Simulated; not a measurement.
# 1T-PbI2 monolayer in a perpendicular field, part 2 of 2

What dipole does a perpendicular field induce in the 1T-PbI2 monolayer, and does the gap follow? A positive field points along +c.

Plane-wave DFT, PBE-D3(BJ), built-in PAW.

So far. Step 2 (Relaxation): The lattice constant a goes from 4.660 to 4.550 Å.

## (3) Single point, field 0

A sawtooth potential applies the field, turning back in the middle of the vacuum. With the dipole correction the typed value is the field outside the slab. The induced dipole is small, so the SCF threshold is tight.

The cell differs from the one that the last finished run ended in (c 34.589 → 21.811 Å).

Contents of input.yaml:

```yaml
crystal:
  lattice:
    - [4.5502152339, 0.0, 0.0]
    - [-2.2751076169, 3.9406019852, 0.0]
    - [0.0, 0.0, 21.8110571193]
  atoms:
    - { symbol: I, position: [0.6666666667, 0.3333333333, 0.4126347453] }
    - { symbol: Pb, position: [0.0, 0.0, 0.5] }
    - { symbol: I, position: [0.3333333333, 0.6666666667, 0.5873652547] }
kpoints:
  mp_grid: { grid: [12, 12, 1] }
  band_path:
    path: [[0, 0, 0], [0.5, 0, 0], [0.33333333, 0.33333333, 0], [0, 0, 0]]
    npoints: 16
hamiltonian:
  xc: pbe
  dispersion: d3bj
scf:
  occupations: { method: fermi_dirac, width: 0.02585 }
  convergence: { dr2_threshold: 1.0e-10 }
efield:
  axis: 3
  dipole_correction: true
  ramp_position: 0.97
  ramp_width: 0.06
  amplitude: 0
output:
  dos: { projected: true, e_range: [-6, 5] }
  write_potential: true
  write_density: true
  volumetric_format: npy
  elf: true
```

The run is started by

```sh
$ dft run input.yaml --threads 2 --pin off --max-ram 3072MiB --backend cpu --events-out ev --progress --plain --runs-dir out
```

Numbers of over 12 decimals in the logs are rounded to 6 here.

Log:

```text
[...]
Crystal: 3 atoms, lattice volume = 391.085 Å³
Basis set: ecut = 420 eV, 7687 PW (Γ)
Bands: 29, of which v1, the nominal top of the filled ones, is band 24 counted from 1 (23 counted from 0)
Symmetry: 6 space group operations
k-points: 19 of 144 (time reversal used)
[...]
SCF iter   1: F=—  HF=-26934.873032 eV  |F-HF|=—  |Δ(HF+E_count)|=         —  Δρ=4.90e-4  dr2=1.70e-3  ethr=1.77e-3  p=0.000 e·Å  D=4.54e-14 V/Å  ΔV_dip=-0.00 eV  dr2_dipole=4.07e-10  V_vac-E_F(+/−)=5.09/5.09 eV  ⟨swp⟩=10.5  Hψ=3235  notcnv=0
efield: sawtooth ramp at fractional position 0.9700 (set: `efield.ramp_position`, or a place that a band, a saddle search or an elastic batch's reference lends), width 0.0600; the density the first Hamiltonian is built on has a dipole p = 0.000 e·Å; the dipole correction subtracts the counter field D = 4.54e-14 V/Å, which shifts the + side's vacuum level by -0.00 eV against the − side's; the planar-averaged density in the ramp window peaks in size at 6.2e-6 e/Å³
[...]
SCF iter   2: F=—  HF=-26934.874541 eV  |F-HF|=—  |Δ(HF+E_count)|=   1.51e-3  Δρ=3.10e-4  dr2=5.92e-4  ethr=3.54e-6  p=-0.000 e·Å  D=-5.71e-6 V/Å  ΔV_dip=0.00 eV  dr2_dipole=6.05e-9  V_vac-E_F(+/−)=5.04/5.04 eV  ⟨swp⟩=3.1  Hψ=1390  notcnv=0  defer=19
[...]
SCF iter  10: F=-26934.874934 eV  HF=-26934.874934 eV  |F-HF|=5.82e-11  |Δ(HF+E_count)|=  6.40e-10  Δρ=7.96e-8  dr2=3.03e-11  ethr=1.00e-12  p=0.000 e·Å  D=7.30e-8 V/Å  ΔV_dip=-0.00 eV  dr2_dipole=5.04e-14  V_vac-E_F(+/−)=5.00/5.00 eV  ⟨swp⟩=11.9  Hψ=1974  notcnv=0
SCF 1 converged in 10 iterations: F = -26934.874934 eV  dr2 = 3.03e-11
[...]
NSCF: frozen V_eff on 49 k-points
efield: sawtooth ramp at fractional position 0.9700 (kept from the solve that this one continues, or follows in the run), width 0.0600; the density the first Hamiltonian is built on has a dipole p = 0.000 e·Å; the dipole correction subtracts the counter field D = 7.30e-8 V/Å, which shifts the + side's vacuum level by -0.00 eV against the − side's; the planar-averaged density in the ramp window peaks in size at 5.0e-6 e/Å³
[...]
SCF converged after 10 iterations
Free energy (F): -26934.874934 eV
[...]
Internal energy: -26934.874934 eV  (E = F + TS)
E sigma→0 (E₀):  -26934.874934 eV
Fermi energy:    -1.396495 eV
Dipole field:    D = -0.000000 V/Å  (p = -0.000000 e·Å, saw-weighted, corrected)
Work function:   Φ+ = 5.0036 eV   Φ− = 5.0036 eV
Levels:          The Fermi level and band energies are counted from a zero that moves with the ramp; work functions are not
[...]
--- Band table (eV; the first three rows and the last of 19) ---
  k-point 0: bands = [... 20 lower, -3.4784, -3.2451, -3.2451, -3.0863, -0.1334, 0.7854, 0.7854, 2.9607, ... 1 higher]
  k-point 1: bands = [... 20 lower, -3.5736, -3.4227, -3.2293, -2.8673, 0.0821, 0.7238, 0.8500, 3.1046, ... 1 higher]
  k-point 2: bands = [... 20 lower, -3.7723, -3.6940, -3.2367, -2.7419, 0.3438, 0.8828, 1.0041, 3.2945, ... 1 higher]
  k-point 18: bands = [... 20 lower, -4.9157, -3.6747, -3.6747, -2.9218, 1.1302, 1.1302, 1.8102, 4.5381, ... 1 higher]
```

It took 26 s on 2 threads of Arm Neoverse V2, shared host; peak memory 0.69 GiB; 51 s of CPU time.

Reading the cycles: dr2 is the Hartree energy of the density residual (eV), the measure of convergence; HF is the Harris–Foulkes estimate of the energy, which meets the free energy F at convergence.

Numbers from this step:

| Quantity | Value |
| --- | --- |
| dipole along the normal | -3.09e-7 e·Å |
| gap along the path | 2.588 eV |
| smallest direct gap along the path | 2.929 eV |
| ionisation energy, upper face | 6.329 eV |
| electron affinity, upper face | 3.740 eV |
| gap, the smaller of path and mesh | 2.588 eV |

Running mean over a fixed 2.8 Å (it still follows the layers) of the planar mean; the ramp of the sawtooth is left out. The electron's electrostatic potential energy less the Fermi level by z:

```csv
z (Å),electron's electrostatic potential energy less the Fermi level (eV)
3.0,5.00
3.5,5.00
4.0,5.00
4.5,5.00
5.0,5.00
5.5,4.99
6.0,4.96
6.5,4.80
7.0,4.20
7.5,3.22
8.0,2.19
8.5,1.02
9.0,-0.286
9.5,-1.85
10.0,-2.91
10.5,-3.36
11.0,-3.42
11.5,-3.27
12.0,-2.58
12.5,-1.30
13.0,0.268
13.5,1.46
14.0,2.61
14.5,3.59
15.0,4.50
15.5,4.89
16.0,4.98
16.5,5.00
17.0,5.00
17.5,5.00
18.0,5.00
18.5,5.00
```

The density of states has structure finer than the step of the table below, so its rows give means over 0.25 eV, whole bins alone (the curve runs from -6 to 3.26 eV). Peaks (eV: height): -3.130: 10.2, -2.250: 28.4, -2.030: 11.8, -1.530: 6.05, 2.550: 23.1, 2.850: 15.5.

Table of density of states by energy, zero at the Fermi level of the run, which the smearing sets inside the gap; means over each step:

| energy (eV) | density of states (states/eV a cell) |
| --- | --- |
| -4.50 | 0 |
| -4.25 | 0.242 |
| -4.00 | 2.69 |
| -3.75 | 2.72 |
| -3.50 | 2.66 |
| -3.25 | 4.48 |
| -3.00 | 4.81 |
| -2.75 | 2.85 |
| -2.50 | 3.30 |
| -2.25 | 9.52 |
| -2.00 | 6.76 |
| -1.75 | 2.80 |
| -1.50 | 4.42 |
| -1.25 | 0.326 |
| -1.00 | 0 |
| -0.75 | 0 |
| -0.50 | 0 |
| -0.25 | 0 |
| 0.00 | 0 |
| 0.25 | 0 |
| 0.50 | 0 |
| 0.75 | 0 |
| 1.00 | 0 |
| 1.25 | 0.0465 |
| 1.50 | 0.342 |
| 1.75 | 1.06 |
| 2.00 | 3.48 |
| 2.25 | 4.29 |
| 2.50 | 7.09 |
| 2.75 | 5.38 |
| 3.00 | 2.67 |

Projected DOS per atom over height of the atomic layer and energy from the Fermi level. Layers: I Pb I from below.

Values in states/eV, 22 rows by 3 columns, each cell a mean:
```
0.36 1.45 0.36
0.78 3.91 0.78
0.49 2.92 0.49
0.19 1.24 0.19
0.02 0.15 0.02
0.00 0.00 0.00
0.00 0.00 0.00
0.00 0.00 0.00
0.00 0.00 0.00
0.00 0.00 0.00
0.21 0.07 0.21
1.68 0.52 1.68
2.85 0.13 2.85
2.84 0.32 2.84
1.42 0.67 1.42
1.70 1.04 1.70
0.92 0.74 0.92
0.54 0.52 0.54
0.00 0.00 0.00
0.00 0.00 0.00
0.00 0.00 0.00
0.00 0.00 0.00
```
Columns: height of the atomic layer (Å) from 9 to 12.8; rows upwards: energy from the Fermi level (eV) from -5.96 to 3.22.

The electronic bands at the labelled points (eV, zero at the Fermi level of the run, which the smearing sets inside the gap):

| point | band 21 | band 22 | band 23 | band 24 | band 25 | band 26 | band 27 | band 28 |
| --- | --- | --- | --- | --- | --- | --- | --- | --- |
| Γ | -2.08 | -1.85 | -1.85 | -1.69 | 1.26 | 2.18 | 2.18 | 4.36 |
| halfway | -2.59 | -2.28 | -1.88 | -1.46 | 1.82 | 2.56 | 2.67 | 4.80 |
| M | -2.94 | -2.26 | -2.00 | -1.93 | 1.94 | 2.73 | 2.83 | 4.34 |
| halfway | -3.22 | -2.25 | -2.23 | -1.62 | 2.37 | 2.56 | 2.95 | 4.86 |
| K | -3.52 | -2.28 | -2.28 | -1.53 | 2.53 | 2.53 | 3.21 | 5.93 |
| halfway | -2.63 | -2.26 | -2.09 | -1.37 | 2.22 | 2.33 | 2.75 | 5.03 |
| Γ | -2.08 | -1.85 | -1.85 | -1.69 | 1.26 | 2.18 | 2.18 | 4.36 |

ELF in the ca plane at fractional y = 0.000, with atoms of Pb within 0.2 Å of it. It is the smooth field of the valence electrons, not physical close to the nuclei.

Ten even steps from '0' (0.00) to '9' (0.76), each cell a mean:
```
00000000000000000000135410254100000000000000
00000000000000000001124544543111000000000000
00000000000000001244322345432234321000000000
00000000000000124678753222224678753100000000
00000000000000146899985211147999975210000000
00000000000000247999997310258999986310000000
00000000000000247899996310148999985310000000
00000000000000135789874211135899864200000000
00000000000000012466532334322466532000000000
00000000000000000122123455542122110000000000
00000000000000000000124521353100000000000000
00000000000000000000135300154200000000000000
```
Columns run along c (16.0 Å, from fractional 0.09 to 0.82 of the cell), rows up along a (4.6 Å). Atoms in or near the plane, at fractional coordinates: Pb at (0.50, 0.00).

Valence density in the ca plane at fractional y = 0.000, with atoms of Pb within 0.2 Å of it. It is the smooth field of the valence electrons, not physical close to the nuclei.

Ten steps, logarithmic in the rise over the least value, from '0' (0.00 × 1e0 e/Å³) to '9' (8.98 × 1e0 e/Å³), each cell a mean:
```
00000000000000000000024799853100000000000000
00000000000000000000113567642100000000000000
00000000000000000001112344321111000000000000
00000000000000000011111122111111100000000000
00000000000000000122221111112222110000000000
00000000000000000122221100112222110000000000
00000000000000000122221100112222110000000000
00000000000000000112221111111221100000000000
00000000000000000011111223221111000000000000
00000000000000000000112455532110000000000000
00000000000000000000013688752100000000000000
00000000000000000000024799863100000000000000
```
Columns run along c (16.0 Å, from fractional 0.09 to 0.82 of the cell), rows up along a (4.6 Å). Atoms in or near the plane, at fractional coordinates: Pb at (0.50, 0.00).

Electrostatic potential energy in the ca plane at fractional y = 0.000, with atoms of Pb within 0.2 Å of it. With pseudopotentials it is smooth inside the atoms' cores, unlike the true potential.

Ten even steps from '0' (-33 eV) to '9' (4 eV), each cell a mean:
```
99999999999999999999984000016899999999999999
99999999999999999999986200047999999999999999
99999999999999999999998754578999999999999999
99999999999999999999999888889999999999999999
99999999999999999998899999999889999999999999
99999999999999999988889999999888999999999999
99999999999999999998889999999888999999999999
99999999999999999999999988899999999999999999
99999999999999999999998876788999999999999999
99999999999999999999987411268999999999999999
99999999999999999999985000027899999999999999
99999999999999999999973002006899999999999999
```
Columns run along c (16.0 Å, from fractional 0.09 to 0.82 of the cell; values clipped at the 3rd and 97th percentile), rows up along a (4.6 Å). Atoms in or near the plane, at fractional coordinates: Pb at (0.50, 0.00).

The gap is 2.59 eV, with the valence edge 6.33 eV and the conduction edge 3.74 eV under the upper vacuum level. Spin-orbit coupling, left out in this run, matters for the bands of elements this heavy.

## (4) Single point, field 0.1 V/Å

input.yaml: that of step 3 with these lines changed.

```diff
@@ -25,5 +25,4 @@
   ramp_width: 0.06
-  amplitude: 0
+  amplitude: 0.1
 output:
-  dos: { projected: true, e_range: [-6, 5] }
   write_potential: true
@@ -31,2 +30 @@
   volumetric_format: npy
-  elf: true
```

Log:

```text
[...]
Crystal: 3 atoms, lattice volume = 391.085 Å³
Basis set: ecut = 420 eV, 7687 PW (Γ)
Bands: 29, of which v1, the nominal top of the filled ones, is band 24 counted from 1 (23 counted from 0)
Symmetry: 6 space group operations
k-points: 19 of 144 (time reversal used)
[...]
k-point 0: bands = [... 20 lower, -3.4801, -3.2444, -3.2444, -3.0861, -0.1339, 0.7850, 0.7850, 2.8115, ... 1 higher]
  k-point 1: bands = [... 20 lower, -3.5749, -3.4225, -3.2290, -2.8674, 0.0815, 0.7232, 0.8496, 2.9135, ... 1 higher]
  k-point 2: bands = [... 20 lower, -3.7733, -3.6936, -3.2367, -2.7421, 0.3431, 0.8822, 1.0036, 3.1101, ... 1 higher]
  k-point 18: bands = [... 20 lower, -4.9163, -3.6823, -3.6678, -2.9221, 1.1293, 1.1298, 1.8097, 4.5269, ... 1 higher]
[key lines of the parts left out:]
SCF converged after 12 iterations
Free energy (F): -26934.877769 eV
Fermi energy:    -1.396896 eV
Dipole field:    D = 0.026239 V/Å  (p = 0.056710 e·Å, saw-weighted, corrected)
```

The job ended after 26 s (2 threads; peak memory 0.63 GiB).

The dipole is 0.0567 e·Å, and the gap 2.588 eV.

## (5) Single point, field -0.1 V/Å

input.yaml: that of step 4 with these lines changed.

```diff
@@ -25,3 +25,3 @@
   ramp_width: 0.06
-  amplitude: 0.1
+  amplitude: -0.1
 output:
```

Log:

```text
[...]
Crystal: 3 atoms, lattice volume = 391.085 Å³
Basis set: ecut = 420 eV, 7687 PW (Γ)
Bands: 29, of which v1, the nominal top of the filled ones, is band 24 counted from 1 (23 counted from 0)
Symmetry: 6 space group operations
k-points: 19 of 144 (time reversal used)
[...]
k-point 0: bands = [... 20 lower, -3.4801, -3.2444, -3.2444, -3.0861, -0.1339, 0.7850, 0.7850, 2.8115, ... 1 higher]
  k-point 1: bands = [... 20 lower, -3.5749, -3.4225, -3.2290, -2.8674, 0.0815, 0.7232, 0.8496, 2.9135, ... 1 higher]
  k-point 2: bands = [... 20 lower, -3.7733, -3.6936, -3.2367, -2.7421, 0.3431, 0.8822, 1.0036, 3.1101, ... 1 higher]
  k-point 18: bands = [... 20 lower, -4.9163, -3.6823, -3.6678, -2.9221, 1.1293, 1.1298, 1.8097, 4.5269, ... 1 higher]
[key lines of the parts left out:]
SCF converged after 12 iterations
Free energy (F): -26934.877769 eV
Fermi energy:    -1.396896 eV
Dipole field:    D = -0.026239 V/Å  (p = -0.056710 e·Å, saw-weighted, corrected)
```

Run time: 26 s. Hardware: 2 threads; peak memory 0.64 GiB; 51 s of CPU time.

The dipole is -0.0567 e·Å, and the gap 2.588 eV.

## (6) Response, atoms held

This step: plane-wave DFT, PBE-D3(BJ), built-in PAW; response to a field along the normal, atoms held.

The dipoles give the slope, and the difference of two potentials shows where the field is screened.

Numbers from this step:

```yaml
equivalent_conductor_thickness_p_eps_0ae: 5.723 Å
distance_between_the_outer_atoms: 3.811 Å
```

Dipole of the cell against applied field:

```
applied field (V/Å)  dipole of the cell (e·Å)
            -0.1000                   -0.0567
             0.0000                   -3.1e-7
             0.1000                    0.0567
```

Local field over the applied field, running mean. From the potentials at -0.1 and 0.1 V/Å; running mean over 2.5 Å. The local field over applied field by z:

```
z (Å)  local field over applied field
 4.07                           1.000
 4.51                           0.999
 4.80                           0.997
 5.23                           0.993
 5.53                           0.987
 5.96                           0.967
 6.25                           0.941
 6.69                           0.872
 6.98                           0.803
 7.42                           0.672
 7.71                           0.575
 8.14                           0.425
 8.43                           0.331
 8.87                           0.210
 9.31                           0.133
 9.60                           0.108
10.03                          0.0934
10.32                          0.0918
10.76                          0.0910
11.05                          0.0910
11.49                          0.0918
11.78                          0.0934
12.21                           0.108
12.51                           0.133
12.94                           0.210
13.38                           0.331
13.67                           0.425
14.10                           0.575
14.40                           0.672
14.83                           0.803
15.12                           0.872
15.56                           0.941
15.85                           0.967
16.29                           0.987
16.58                           0.993
17.01                           0.997
17.30                           0.999
17.74                           1.000
```

Electrons, planar mean, per unit field. The induced electron density by z:

```csv
z (Å),induced electron density (e/Å³ per V/Å)
4.5,5.0e-6
5.0,1.7e-5
5.5,5.5e-5
6.0,1.7e-4
6.5,4.8e-4
7.0,0.00122
7.5,0.00255
8.0,0.00322
8.5,0.00169
9.0,8.6e-4
9.5,1.9e-4
10.0,-3.2e-4
10.5,-4.6e-4
11.0,1.4e-4
11.5,5.0e-4
12.0,5.6e-5
12.5,-1.2e-4
13.0,-0.00135
13.5,-0.00225
14.0,-0.00321
14.5,-0.00201
15.0,-8.7e-4
15.5,-3.3e-4
16.0,-1.1e-4
16.5,-3.6e-5
17.0,-1.1e-5
17.5,-3.2e-6
```

The smaller of the gaps on the path and on the k-mesh, counted as 0 under 0.03 eV. The gap stays at 2.59 eV for applied field from -0.1 to 0.1 V/Å.

By hand: between -0.1 and 0.1 V/Å the dipole changes by 0.1134 e·Å, a slope of 0.5671 e·Å²/V. A perfect conductor of thickness t has p = ε₀AEt, so t = 180.95 × 0.5671 / 17.931 = 5.72 Å (e/ε₀ = 180.95 V·Å, A in Å²).

The induced dipole is that of a conductor 5.72 Å thick.

## (7) Outcome

```json
{
  "gap without field": "2.59 eV",
  "ionisation energy, upper face": "6.33 eV",
  "electron affinity, upper face": "3.74 eV",
  "equivalent conductor thickness, atoms held": "5.72 Å"
}
```

What this shows: The induced dipole equals that of a perfect conductor 5.72 Å thick, while the outer atoms lie 3.81 Å apart; an out-of-plane ε follows only once a thickness t is chosen, by 1 − 1/ε = 5.72 Å / t. The gap stays within 0.01 eV of 2.59 eV over the fields run, up to 0.1 V/Å in size. Semilocal functionals give gaps that are too small, and excitons are not included. Spin-orbit coupling is left out, which matters for the bands of elements this heavy.

[Logs are printed without paths, hosts, clocks, repeated set-up lines and the standing remarks that a program may print on its own settings, such as how far it seeks lower states.]

[Hosts, paths, dates, database ids (printed as entryN), source tags and the programs' standing remarks are cut or masked in the printed files.]

[Maps of the electrostatic potential energy from the program leave out the sawtooth potential of an applied field or a dipole correction, so their vacuum need not be flat; planar profiles and work functions include it.]
